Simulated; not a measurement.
# 6-layer 2H-WSSe (2H stacking) in a perpendicular field, part 3 of 3

Aim: how the 6-layer 2H-WSSe (2H stacking) screens a field along its normal, and what the field does to its bands. A positive field points along +c.

Plane-wave DFT, PBE-D3(BJ), built-in PAW.

So far. Step 5 (Single point, field -0.1 V/Å): The dipole is -0.292 e·Å, -0.180 e·Å from its value without field. Step 6 (Atoms held, field 0.2 V/Å): The dipole is 0.248 e·Å, 0.360 e·Å from its value without field.

### 7. Single point, field 0.3 V/Å

The input, input.yaml:

```yaml
crystal:
  lattice:
    - [3.2163843305, 0.0, 0.0]
    - [-1.6081921652, 2.7854705385, 0.0]
    - [0.0, 0.0, 52.3898134884]
  atoms:
    - { symbol: Se, position: [0.3333333333, 0.6666666667, 0.1717891208] }
    - { symbol: W, position: [0.0, 0.0, 0.204640149] }
    - { symbol: S, position: [0.3333333333, 0.6666666667, 0.2340738466] }
    - { symbol: Se, position: [0.0, 0.0, 0.2907703026] }
    - { symbol: W, position: [0.3333333333, 0.6666666667, 0.3235838623] }
    - { symbol: S, position: [0.0, 0.0, 0.3529856614] }
    - { symbol: Se, position: [0.3333333333, 0.6666666667, 0.4096032194] }
    - { symbol: W, position: [0.0, 0.0, 0.4424103992] }
    - { symbol: S, position: [0.3333333333, 0.6666666667, 0.4718089387] }
    - { symbol: Se, position: [0.0, 0.0, 0.5284478958] }
    - { symbol: W, position: [0.3333333333, 0.6666666667, 0.5612525295] }
    - { symbol: S, position: [0.0, 0.0, 0.5906489039] }
    - { symbol: Se, position: [0.3333333333, 0.6666666667, 0.6472552027] }
    - { symbol: W, position: [0.0, 0.0, 0.6800645718] }
    - { symbol: S, position: [0.3333333333, 0.6666666667, 0.7094440648] }
    - { symbol: Se, position: [0.0, 0.0, 0.765960299] }
    - { symbol: W, position: [0.3333333333, 0.6666666667, 0.7987549204] }
    - { symbol: S, position: [0.0, 0.0, 0.8282108792] }
kpoints:
  mp_grid: { grid: [18, 18, 1] }
  band_path:
    path: [[0, 0, 0], [0.5, 0, 0], [0.33333333, 0.33333333, 0], [0, 0, 0]]
    npoints: 16
hamiltonian:
  xc: pbe
  dispersion: d3bj
scf:
  occupations: { method: fermi_dirac, width: 0.02585 }
  convergence: { dr2_threshold: 1.0e-10 }
efield:
  axis: 3
  dipole_correction: true
  ramp_position: 0.97
  ramp_width: 0.06
  amplitude: 0.3
output:
  write_potential: true
  write_density: true
  volumetric_format: npy
```

The run is started by

```
$ dft run input.yaml --threads 4 --pin off --max-ram 16384MiB --backend cpu --events-out ev --progress --plain --runs-dir out
```

Numbers of over 12 decimals in the logs are rounded to 6 here.

What it wrote:

```text
[...]
Crystal: 18 atoms, lattice volume = 469.368 Å³
Basis set: ecut = 420 eV, 9343 PW (Γ)
Bands: 130, of which v1, the nominal top of the filled ones, is band 108 counted from 1 (107 counted from 0)
Symmetry: 6 space group operations
[...]
k-points: 37 of 324 (time reversal used)
[...]
k-point 0: bands = [... 104 lower, 7.2971, 7.5275, 7.7959, 8.1968, 9.3495, 9.3495, 9.6091, 9.6091, ... 18 higher]
  k-point 1: bands = [... 104 lower, 7.2699, 7.4894, 7.7367, 8.1279, 9.2997, 9.3930, 9.4018, 9.5967, ... 18 higher]
  k-point 2: bands = [... 104 lower, 7.1143, 7.3472, 7.5667, 7.9328, 8.9588, 9.2350, 9.3204, 9.5164, ... 18 higher]
  k-point 36: bands = [... 104 lower, 7.0245, 7.2769, 7.5398, 8.0247, 8.2326, 8.6145, 8.8780, 9.1288, ... 18 higher]
[key lines of the parts left out:]
SCF converged after 27 iterations
Free energy (F): -100555.561590 eV
Fermi energy:    8.090647 eV
Dipole field:    D = 0.164955 V/Å  (p = 0.427875 e·Å, saw-weighted, corrected)
```

Run time: 4.8 min. Hardware: 4 threads of Arm Neoverse V1, shared host; peak memory 3 GiB.

The dipole is 0.428 e·Å, 0.540 e·Å from its value without field.

### 8. Response, atoms held

This step: plane-wave DFT, PBE-D3(BJ), built-in PAW; response to a field along the normal, atoms held.

The dipoles give the slope, and the difference of two potentials shows where the field is screened.

This step gave:

```yaml
equivalent_conductor_thickness_p_eps_0ae: 36.31 Å
distance_between_the_outer_atoms: 34.39 Å
```

Table of dipole of the cell by applied field:

```tsv
applied field (V/Å)	dipole of the cell (e·Å)
-0.100	-0.292
0.000	-0.112
0.100	0.0676
0.200	0.248
0.300	0.428
```

Local field over the applied field, running mean. From the potentials at -0.1 and 0.1 V/Å; running mean over 2.8 Å. The local field over applied field by z:

z (Å), local field over applied field and a bar from the least value:
```
        6      0.950 ##############################
        8      0.434 ##############
       10      0.032 #
       12      0.024 #
       14      0.038 #
       16      0.004 
       18     -0.001 
       20     -0.006 
       22     -0.002 
       24     -0.002 
       26     -0.009 
       28     -0.003 
       30     -0.002 
       32     -0.009 
       34     -0.004 
       36      0.003 
       38      0.056 ##
       40      0.042 ##
       42      0.033 #
       44      0.363 ############
       46      0.924 #############################
```

The induced electron density oscillates, so the rows of the table below give means over windows of 2 Å about each position, cut where the curve ends. Its maxima inside the range that stand out by 2 % of the span (Å: e/Å³ per V/Å): 7.9: 0.00362, 10.8: 0.00119, 11.6: -7.4e-5, 14.3: 3.5e-4, 16.9: 1.6e-4, 31.9: 7.2e-5, 35.1: 5.6e-5, 35.9: 3.0e-4, 37.3: 4.6e-5, 39.0: 4.2e-4, 40.0: 5.1e-4, 41.5: 4.8e-4, 42.3: 8.9e-4, 43.5: -6.2e-4. Its minima: 10.2: -9.4e-4, 11.2: -2.4e-4, 13.0: -3.4e-4, 16.3: -1.3e-4, 26.8: -7.7e-5, 34.8: -1.1e-4, 35.7: -1.5e-4, 36.7: -3.2e-4, 38.0: -6.9e-4, 39.4: 2.4e-4, 40.9: -6.2e-4, 41.8: -6.4e-4, 43.2: -0.00105, 44.4: -0.00369.

Electrons, planar mean, per unit field. Table of induced electron density by z; means over each step:

z (Å), induced electron density (e/Å³ per V/Å) and a bar from the least value:
```
        6    0.00035 #################
        8    0.00226 ##############################
       10    0.00015 ################
       12   -0.00013 ##############
       14    0.00011 ###############
       16    0.00002 ###############
       18    0.00001 ###############
       20    0.00000 ###############
       22   -0.00001 ##############
       24    0.00001 ###############
       26    0.00001 ###############
       28   -0.00002 ##############
       30    0.00000 ###############
       32    0.00002 ###############
       34   -0.00005 ##############
       36   -0.00003 ##############
       38   -0.00020 #############
       40    0.00016 ################
       42   -0.00005 ##############
       44   -0.00211 
       46   -0.00053 ###########
```

By hand: between -0.1 and 0.1 V/Å the dipole changes by 0.3596 e·Å, a slope of 1.798 e·Å²/V. A perfect conductor of thickness t has p = ε₀AEt, so t = 180.95 × 1.798 / 8.959 = 36.31 Å (e/ε₀ = 180.95 V·Å, A in Å²).

The induced dipole is that of a conductor 36.31 Å thick.

### 9. What came out

```
gap without field                          : none
work function, upper face                  : 5.64 eV
step between the vacuum levels             : 2.27 eV
equivalent conductor thickness, atoms held : 36.3 Å
```

**Reading.** The induced dipole equals that of a perfect conductor 36.31 Å thick, while the outer atoms lie 34.39 Å apart. The two faces differ: the vacuum level above lies 2.27 eV higher than the one below. There is no gap over 0.03 eV, with or without the field. The main runs have no spin polarisation; a magnetic state could lie lower and would change these results. Spin-orbit coupling is left out, which matters for the bands of elements this heavy.

[Logs are printed without paths, hosts, clocks, repeated set-up lines and the standing remarks that a program may print on its own settings, such as how far it seeks lower states.]

[Hosts, paths, dates, database ids (printed as entryN), source tags and the programs' standing remarks are cut or masked in the printed files.]

[Maps of the electrostatic potential energy from the program leave out the sawtooth potential of an applied field or a dipole correction, so their vacuum need not be flat; planar profiles and work functions include it.]
